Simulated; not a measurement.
# What other settings do to the phonons of ZnSn2 (built on the sites of a database entry of Hf2Zn)

Wanted: the effect of changed and faulty phonon settings on ZnSn2 (built on the sites of a database entry of Hf2Zn).

Calculated with an electronic-structure code; DFT PBEsol, scalar-relativistic, plane waves, PAW.

The structure was built from a prototype and need not be the compound's stable phase.

**1. The starting structure**

Symmetry: I4/mmm, No. 139, tetragonal system. Conventional cell: a = 3.342 Å, b = 3.342 Å, c = 12.120 Å, α = 90.00°, β = 90.00°, γ = 90.00°. Nearest to Sn lie 4 Zn at 2.97 Å. Nearest to Zn lie 8 Sn at 2.97 Å. Farther neighbours are not listed.

**2. Zone-centre response**

The cell comes from relaxations at this level that are not shown. The zone centre comes first: it holds the modes that light can see, as far as symmetry allows. No field response is asked, since the mesh shows no gap.

Input file input.yaml:

```yaml
crystal:
  lattice:
    - [-1.671120863, 1.671120863, 6.0600891015]
    - [1.671120863, -1.671120863, 6.0600891015]
    - [1.671120863, 1.671120863, -6.0600891015]
  atoms:
    - { symbol: Sn, position: [0.6483029203, 0.6483029203, 0.0] }
    - { symbol: Sn, position: [0.3516970797, 0.3516970797, 0.0] }
    - { symbol: Zn, position: [0.0, 0.0, 0.0] }
kpoints:
  mp_grid: { grid: [20, 20, 20] }
hamiltonian:
  xc: pbesol
scf:
  occupations: { method: methfessel_paxton, width: 0.2 }
output:
  eigenvalues: true
phonons:
  method: dfpt
```

The run is started by

```bash
$ dft run input.yaml --threads 4 --pin off --max-ram 14336MiB --backend cpu --events-out ev --progress --plain --runs-dir out
```

Numbers of over 12 decimals in the logs are rounded to 6 here.

The log of the run:

```text
zone centre: on kpoints.mp_grid the ground state, and the responses unless they are solved on pairs of k-points, stand on 1166 of the mesh's 8000 k-points, reduced under 4 symmetry operations, with k and −k counted as one. Each operation leaves every solved displacement unchanged or reverses it
Engine: dft, x86_64-unknown-linux-gnu
Pseudopotentials: kind: paw
Pseudopotential: Sn, paw, valence charge 14, recommended cutoff 420 eV (normal), Sn.paw
Pseudopotential: Zn, paw, valence charge 12, recommended cutoff 420 eV (normal), Zn.paw
Functional definition: PBEsol
  exchange = pbesol_x
  correlation = pbesol_c
Crystal: 3 atoms, lattice volume = 67.695 Å³
Basis set: ecut = 420 eV, 1369 PW (Γ), exchange–correlation on 90×90×90 points (8 copies of the dense FFT grid, shifted against one another)
Bands: 24, of which v1, the nominal top of the filled ones, is band 20 counted from 1 (19 counted from 0)
Symmetry: 16 space group operations
k-points: 1166 of 8000 (irreducible under 4 space group operations, time reversal used)
Non-local potential: Sn, projectors of the file, l = 0: 2, l = 1: 2, l = 2: 2, l = 3: 2
Non-local potential: Zn, projectors of the file, l = 0: 2, l = 1: 2, l = 2: 3, l = 3: 1
PAW form: soft (Blöchl's): semilocal exchange-correlation on the pseudo side does not see the compensation charge
PAW frozen core: Sn, regenerated for the run's functional, and the local potential with it (the file was generated under x = pbe(κ = 0.804, μ = 0.219515), c = pbe(β = 0.066725))
PAW frozen core: Zn, regenerated for the run's functional, and the local potential with it (the file was generated under x = pbe(κ = 0.804, μ = 0.219515), c = pbe(β = 0.066725))
PAW one-centre angular grid: Sn, 590 points (default); XC on 64 Gauss nodes
PAW one-centre angular grid: Zn, 590 points (default); XC on 64 Gauss nodes
Initial density: superposition of atomic densities (neutral atoms: chi_scale 0, normalization atom), corrected by the library's trained network
Initial wavefunctions: pseudopotential atomic-orbital guess
Functional: x = pbesol(κ = 0.804, μ = 0.123457), c = pbesol(β = 0.046)
SCF iter   1: F=—  HF=-15180.202780 eV  |F-HF|=—  |Δ(HF+E_count)|=         —  Δρ=3.09e-3  dr2=3.60e-3  ethr=1.77e-3  ⟨swp⟩=5.4  Hψ=125505  notcnv=0
preconditioner: auto → Kerker (q_TF=auto, 2.499 Å⁻¹)  [metal: Δε(μ)=0.007 eV  Ē_g=16.459 eV  σ=0.200 eV  W_gap=0.03  n_scr=20 (ndim 8)  ℏωp=28.5 eV  f_vac=0.000  D(μ)=1.19/eV (n_scr^D=2)]
SCF iter   2: F=—  HF=-15180.199715 eV  |F-HF|=—  |Δ(HF+E_count)|=   3.07e-3  S|Δr|=    0.00e0  Δρ=1.31e-3  dr2=8.23e-4  ethr=9.01e-6  ⟨swp⟩=2.0  Hψ=47597  notcnv=0
SCF iter   3: F=—  HF=-15180.199327 eV  |F-HF|=—  |Δ(HF+E_count)|=   3.88e-4  S|Δr|=    0.00e0  Δρ=7.71e-4  dr2=2.54e-4  ethr=2.06e-6  ⟨swp⟩=2.0  Hψ=50787  notcnv=0
SCF iter   4: F=—  HF=-15180.199244 eV  |F-HF|=—  |Δ(HF+E_count)|=   8.32e-5  S|Δr|=    0.00e0  Δρ=1.29e-4  dr2=8.22e-6  ethr=6.36e-7  ⟨swp⟩=2.0  Hψ=47939  notcnv=0
SCF iter   5: F=—  HF=-15180.199241 eV  |F-HF|=—  |Δ(HF+E_count)|=   2.38e-6  S|Δr|=    0.00e0  Δρ=1.38e-4  dr2=1.01e-5  ethr=2.06e-8  ⟨swp⟩=2.0  Hψ=51182  notcnv=0
SCF iter   6: F=—  HF=-15180.199235 eV  |F-HF|=—  |Δ(HF+E_count)|=   5.74e-6  S|Δr|=    0.00e0  Δρ=3.94e-5  dr2=1.02e-6  ethr=2.06e-8  ⟨swp⟩=2.0  Hψ=50929  notcnv=0
SCF iter   7: F=—  HF=-15180.199233 eV  |F-HF|=—  |Δ(HF+E_count)|=   2.08e-6  S|Δr|=    0.00e0  Δρ=6.32e-6  dr2=2.70e-8  ethr=2.54e-9  ⟨swp⟩=2.0  Hψ=51159  notcnv=0
SCF iter   8: F=—  HF=-15180.199233 eV  |F-HF|=—  |Δ(HF+E_count)|=   1.05e-8  S|Δr|=    0.00e0  Δρ=2.11e-6  dr2=2.38e-9  ethr=6.75e-11  ⟨swp⟩=2.0  Hψ=51177  notcnv=0
SCF iter   9: F=—  HF=-15180.199233 eV  |F-HF|=—  |Δ(HF+E_count)|=  1.64e-10  S|Δr|=    0.00e0  Δρ=1.34e-6  dr2=7.75e-10  ethr=5.95e-12  ⟨swp⟩=2.0  Hψ=51542  notcnv=0
SCF iter  10: F=—  HF=-15180.199233 eV  |F-HF|=—  |Δ(HF+E_count)|=  4.33e-10  S|Δr|=    0.00e0  Δρ=3.33e-7  dr2=5.45e-11  ethr=1.94e-12  ⟨swp⟩=2.0  Hψ=45768  notcnv=0
SCF iter  11: F=-15180.199233 eV  HF=-15180.199233 eV  |F-HF|=5.46e-12  |Δ(HF+E_count)|=  2.73e-11  S|Δr|=    0.00e0  Δρ=6.04e-8  dr2=1.97e-12  ethr=1.00e-12  ⟨swp⟩=6.3  Hψ=133004  notcnv=0
SCF 1 converged in 11 iterations: F = -15180.199233 eV  dr2 = 1.97e-12
  greatest PAW one-centre occupation: 0.991 electrons in one spin orbital (limit 2), on the Sn atom at site 1 (counted from 0), in its partial waves of l = 2
DFPT response loops at Γ: preconditioner auto → Kerker (q_TF=auto, 2.499 Å⁻¹) (partly filled bands, converged f_vac=0.000); β = 1.00, the filter's whole step (`scf.mixing.beta` (0.50) is not read by the response loops under this deck's `scf.mixing.preconditioner`; to damp them name `kerker` or `kerker_dos`, under which they read `scf.mixing.beta`, and type it under 1.00, their step now; both keys bind the ground state too); Broyden in place of MSR1
SCF converged after 11 iterations
Stability not checked: this state was not tested for a lower state beside it, because cold or Methfessel-Paxton smearing, or corrected tetrahedra, fill the levels in a way that the test cannot read (fill_not_monotonic; see scf.lower_state_search)
Free energy (F): -15180.199233 eV
Harris-Foulkes:  -15180.199233 eV  (|F-HF|=5.46e-12)
Internal energy: -15180.199755 eV  (E = F + TS)
E sigma→0 (E₀):  -15180.199364 eV
Entropy (-TS):   0.000521 eV (0.174 meV/atom)
Fermi energy:    11.165498 eV
--- Per-component energies (eV) ---
  E_band       = -100.581435
  E_kinetic    = 505.029624
  E_local      = -3226.829786  (includes V_loc(G=0)·N_el)
  E_nonlocal   = 550.973147
  E_hartree    = 1707.505885
  E_xc         = -895.835686
  E_vxc        = -248.106046  (∫ρ·V_xc dr)
  E_paw        = -9915.697291  (= ΣΔE_a)
  E_vpaw       = -1096.659722  (= ΣTr[D̂ρ^β])
  E_aug_tail   = -0.000369  (compensation charges beyond the density's cutoff)
  E_ewald      = -3906.712312
  E_core_change = 1.367034  (= ΣΔE_core)
  E_smearing   = 0.000521  (= −TS)
  E_closure    = 0.000000  (closes the sum)
  Σ components = -15180.199233   (vs F -15180.199233, Δ=0.00e0)
--- Band table (eV; the first three rows and the last of 1166) ---
  k-point 0: bands = [... 16 lower, 3.9627, 5.4804, 14.4494, 14.4494, 14.5282, 14.5282, 15.0222, 15.9926]
  k-point 1: bands = [... 16 lower, 3.9676, 5.5426, 13.6923, 13.7649, 14.0573, 14.0926, 15.7372, 16.7302]
  k-point 2: bands = [... 16 lower, 4.1823, 5.7342, 12.6714, 12.7334, 13.2100, 13.2245, 16.3932, 17.8183]
  k-point 1165: bands = [... 16 lower, 3.9627, 9.5151, 10.1225, 13.2637, 13.2637, 16.5906, 17.0205, 17.0205]
--- Phonons (Γ-DFPT): 4 representative perturbations + reference, on 1166 of 8000 k-points (Σ response iterations 12) ---
  k mesh reduced under 4 symmetry operations, with k and −k counted as one. Each operation leaves every solved displacement unchanged or reverses it
  ASR residual: 1.048e-4 → 0.000e0 eV/Å²; symmetrization residual: 2.354e-6 eV/Å²
  ASR residual per site (eV/Å²): 1.05e-4 1.05e-4 2.94e-5
  Γ frequencies (cm⁻¹): 0.00 0.00 0.00 37.03 37.03 91.84 91.84 98.54 124.59
  non-analytic LO–TO correction: not included (Born effective charges unavailable; polar crystals: no LO–TO splitting at Γ)
```

Wall time 3.8 min (4 threads of Intel Xeon 6975P-C (Granite Rapids), shared host); peak memory 6.2 GiB; 14 min of CPU time.

This step gave:

| Item | Value |
| --- | --- |
| volume per atom | 22.56 Å³ |
| gap on the k-mesh | 0 eV |
| sum-rule residual before enforcement | 1.05e-4 eV/Å² |
| point group | 4/mmm |
| highest optical mode at the zone centre (no LO-TO term) | 124.6 cm⁻¹ |
| lowest optical zone-centre mode | 37.03 cm⁻¹ |

Patterns of degenerate modes are one choice out of their space. The modes at Γ (shares of kinetic energy by element, %):

```csv
mode,frequency (cm⁻¹),symmetry,Sn %,Zn %
1,0.0,acoustic,78,22
2,0.0,acoustic,78,22
3,0.0,acoustic,78,22
4,37.0,Eg,100,0
5,37.0,Eg,100,0
6,91.8,Eu,22,78
7,91.8,Eu,22,78
8,98.5,A1g,100,0
9,124.6,A2u,22,78
```

Displacements in mode 4 (37.0 cm⁻¹), the largest set to 1:
```
Sn1 -0.02  1.00  0.00
Sn2  0.02 -1.00  0.00
Zn3  0.00  0.00  0.00
```

Displacements in mode 9 (124.6 cm⁻¹), the largest set to 1:
```
Sn1  0.00  0.00 -0.28
Sn2  0.00  0.00 -0.28
Zn3  0.00  0.00  1.00
```

Before it was imposed, the acoustic sum rule was missed by 1.0e-4 eV/Å². Small misses are needed for a sound result but don't prove that mesh and cutoff are converged. The lowest optical mode is real, 37.0 cm⁻¹.

**3. Response at finite wavevector**

Stability and thermal properties need the whole zone. Linear response on a 2×2×2 q mesh gives force constants as far as a supercell of that size would.

input.yaml: that of step 2 with these lines changed.

```diff
@@ -19 +19,10 @@
   method: dfpt
+  qmesh: [2, 2, 2]
+  temperatures: { t_max: 1000, t_step: 50 }
+  qpath:
+    path:
+      - [[0.0, 0.0, 0.0], [0.0, 0.0, 0.5], [0.25, 0.25, 0.25], [0.0, 0.5, 0.0], [0.0, 0.0, 0.0], [0.5, 0.5, -0.5], [0.26901068, 0.73098932, -0.26901068]]
+      - [[-0.26901068, 0.26901068, 0.26901068], [0.0, 0.0, 0.0]]
+      - [[0.0, 0.0, 0.5], [-0.03802137, 0.03802137, 0.5]]
+      - [[0.5, 0.5, -0.03802137], [0.5, 0.5, -0.5]]
+    npoints: 10
```

The log of the run:

```text
Warning: phonons: the dynamical matrix that this run interpolates holds no multipole term above the dipole-dipole one, and a site of this crystal is no centre of inversion, so its interpolated transverse optical and acoustic branches and sound speeds can stay off near Gamma, and the density of states and the thermodynamics with them. What a run solves at a wave vector of phonons.qpoints, Gamma apart, where the deck admits one, is free of this, and under fd what a larger phonons.supercell samples
[...]
Crystal: 3 atoms, lattice volume = 67.695 Å³
Basis set: ecut = 420 eV, 1369 PW (Γ), exchange–correlation on 90×90×90 points (8 copies of the dense FFT grid, shifted against one another)
Bands: 24, of which v1, the nominal top of the filled ones, is band 20 counted from 1 (19 counted from 0)
Symmetry: 16 space group operations
k-points: 641 of 8000
[...]
SCF iter   1: F=—  HF=-15180.202765 eV  |F-HF|=—  |Δ(HF+E_count)|=         —  Δρ=3.09e-3  dr2=3.61e-3  ethr=1.77e-3  ⟨swp⟩=5.4  Hψ=68973  notcnv=0
[...]
SCF iter  11: F=-15180.199233 eV  HF=-15180.199233 eV  |F-HF|=3.64e-12  |Δ(HF+E_count)|=  3.09e-11  S|Δr|=    0.00e0  Δρ=5.89e-8  dr2=1.89e-12  ethr=1.00e-12  ⟨swp⟩=6.3  Hψ=73258  notcnv=0
SCF 1 converged in 11 iterations: F = -15180.199233 eV  dr2 = 1.89e-12
[...]
iter 1 solved again at ethr=2.61e-7 eV; its pass at ethr=3.10e-3 eV (dr2=1.04e-4 eV) is discarded
SCF iter   1: F=—  HF=-15180.199235 eV  |F-HF|=—  |Δ(HF+E_count)|=         —  Δρ=9.43e-7  dr2=1.02e-9  ethr=2.61e-7  ⟨swp⟩=2.9  Hψ=107473  notcnv=0
eigensolver tolerance schedule: the retry pair's looser diagonalisation over-reported the residual by 102366.75 of it (diagonalisation noise at an unbounded share of the residual, at the tolerance the schedule requests for it); recorded, not acted on — ethr = c·dr2/N_el stays at c = 1.0e-1
[...]
SCF iter   2: F=—  HF=-15180.199233 eV  |F-HF|=—  |Δ(HF+E_count)|=   1.98e-6  S|Δr|=    0.00e0  Δρ=4.99e-7  dr2=1.54e-10  ethr=2.55e-12  ⟨swp⟩=3.9  Hψ=44462  notcnv=0
[...]
SCF iter   6: F=-15180.199233 eV  HF=-15180.199233 eV  |F-HF|=0.00e0  |Δ(HF+E_count)|=  1.46e-11  S|Δr|=    0.00e0  Δρ=7.60e-8  dr2=6.22e-12  ethr=1.00e-12  ⟨swp⟩=2.0  Hψ=30756  notcnv=0
SCF 2 converged in 6 iterations: F = -15180.199233 eV  dr2 = 6.22e-12
phonons: the bands overlap, so this run is a metal and interpolates without the dipole-dipole term. If the crystal is really an insulator or semiconductor, its LO-TO splitting is missing
NSCF: frozen V_eff on 641 k-points
[...]
DFPT response loops at q = (0, 0, 0) (fractional): preconditioner auto → Kerker (q_TF=auto, 2.499 Å⁻¹) (partly filled bands, converged f_vac=0.000); β = 1.00, the filter's whole step (`scf.mixing.beta` (0.50) is not read by the response loops under this deck's `scf.mixing.preconditioner`; to damp them name `kerker` or `kerker_dos`, under which they read `scf.mixing.beta`, and type it under 1.00, their step now; both keys bind the ground state too); Broyden in place of MSR1
[...]
SCF converged after 11 iterations
[...]
Free energy (F): -15180.199233 eV
[...]
Internal energy: -15180.199755 eV  (E = F + TS)
E sigma→0 (E₀):  -15180.199364 eV
Entropy (-TS):   0.000521 eV (0.174 meV/atom)
Fermi energy:    11.165498 eV
[...]
--- Band table (eV; the first three rows and the last of 641) ---
  k-point 0: bands = [... 16 lower, 3.9627, 5.4804, 14.4494, 14.4494, 14.5282, 14.5282, 15.0222, 15.9926]
  k-point 1: bands = [... 16 lower, 3.9676, 5.5426, 13.6923, 13.7649, 14.0573, 14.0926, 15.7372, 16.7302]
  k-point 2: bands = [... 16 lower, 4.1823, 5.7342, 12.6714, 12.7334, 13.2100, 13.2245, 16.3932, 17.8183]
  k-point 640: bands = [... 16 lower, 3.9627, 9.5151, 10.1225, 13.2637, 13.2637, 16.5906, 17.0205, 17.0205]
--- Phonons (Γ-DFPT): 4 representative perturbations + reference (Σ response iterations 12) ---
  ASR residual: 1.030e-4 → 0.000e0 eV/Å²; symmetrization residual: 2.971e-6 eV/Å²
  ASR residual per site (eV/Å²): 1.03e-4 1.03e-4 2.16e-5
  Γ frequencies (cm⁻¹): 0.00 0.00 0.00 37.03 37.03 91.84 91.84 98.54 124.59
--- Phonons (arbitrary-q DFPT): 4 irreducible q on the 2×2×2 mesh ---
  q = [0.0000, 0.0000, 0.0000] (star 1, of the zone-centre solve; hermiticity 2.03e-6, symmetrization 1.23e-12): -0.00 -0.00 0.00 37.03 37.03 91.84 91.84 98.54 124.59
  q = [0.0000, 0.0000, -0.5000] (star 2, 4 solved perturbations in 6556 linear systems a pass and spin channel, the states on 2112 of 8000 k-point pairs; hermiticity 2.15e-6, symmetrization 3.21e-12): -7.66 46.85 62.20 63.73 72.48 82.40 99.10 121.32 124.28
  q = [0.0000, -0.5000, 0.0000] (star 4, 6 solved perturbations on 2112 of 8000 k-point pairs; hermiticity 2.58e-6, symmetrization 1.58e-12): 11.03 34.13 34.38 60.54 60.73 76.73 104.21 120.50 129.91
[...]
sum rule: each row above includes the acoustic sum rule's correction from the zone centre's row sums; it moved no ω² by more than (0.49 cm⁻¹)²
  mesh force constants: q→R imaginary residual 1.84e-17; ASR residual 1.030e-4 → 0.000e0 eV/Å²; symmetrization residual 1.776e-15 eV/Å²
  interpolated dispersion: 94 rows × 9 modes
  density of states and harmonic sums: on the 20×20×26 q-mesh, interpolated from the force constants of a 2×2×2 supercell (no non-analytic term)
  largest difference from the sums on the solved wave vectors: F 6.51e-2 eV, S 9.48e-5 and C_V 2.97e-5 eV/K
  zero-point energy: 0.039206 eV/cell   skipped modes (ω ≤ 0): 709, of them read as no rigid motion or as one in doubt: 706 (2.800e-1 modes/cell left out, lowest -24.26 cm⁻¹)   left out of the sums: 3.11e-2 of the cell's modes: C_V's classical limit lies that fraction below 3 k_B per atom; for a crystal, a wire or a layer, F and S can be off by more, and a phonons.interpolated_qmesh denser along its periods is the remedy for the sampling
```

Elapsed: 21 min, on 4 threads; peak memory 8.7 GiB.

This step gave:

- sum-rule residual before enforcement: 1.03e-4 eV/Å²
- lowest frequency on the path: -23.86 cm⁻¹
- highest frequency on the path or at a solved wavevector: 129.9 cm⁻¹
- lowest mode on the q mesh (acoustic modes at Γ apart): -7.66 cm⁻¹

Frequencies (cm⁻¹) solved at each irreducible wavevector; negative means imaginary. Frequencies by wavevector, by row:

```csv
q in reciprocal lattice units,star,mode 1,mode 2,mode 3,mode 4,mode 5,mode 6,mode 7,mode 8,mode 9
0 0 0,1,0,0,0,37,37,91.8,91.8,98.5,124.6
0 0 -0.5,2,-7.7,46.9,62.2,63.7,72.5,82.4,99.1,121.3,124.3
0 -0.5 0,4,11,34.1,34.4,60.5,60.7,76.7,104.2,120.5,129.9
-0.5 -0.5 -0.5,1,24.2,24.2,31.1,31.1,71.8,79.7,88.8,88.8,127.2
```

Symmetry leaves 4 wavevectors to solve. The lowest mode among them, the acoustic zeros apart, lies at q = (0, 0, -0.5) and is slightly imaginary, 7.7i cm⁻¹, too near zero to call. Between them the interpolated path dips to 24i cm⁻¹.

(Part 1 of 2 ends here.)

[Logs are printed without paths, hosts, clocks, repeated set-up lines and the standing remarks that a program may print on its own settings, such as how far it seeks lower states.]

[Hosts, paths, dates, database ids (printed as entryN), source tags and the programs' standing remarks are cut or masked in the printed files.]
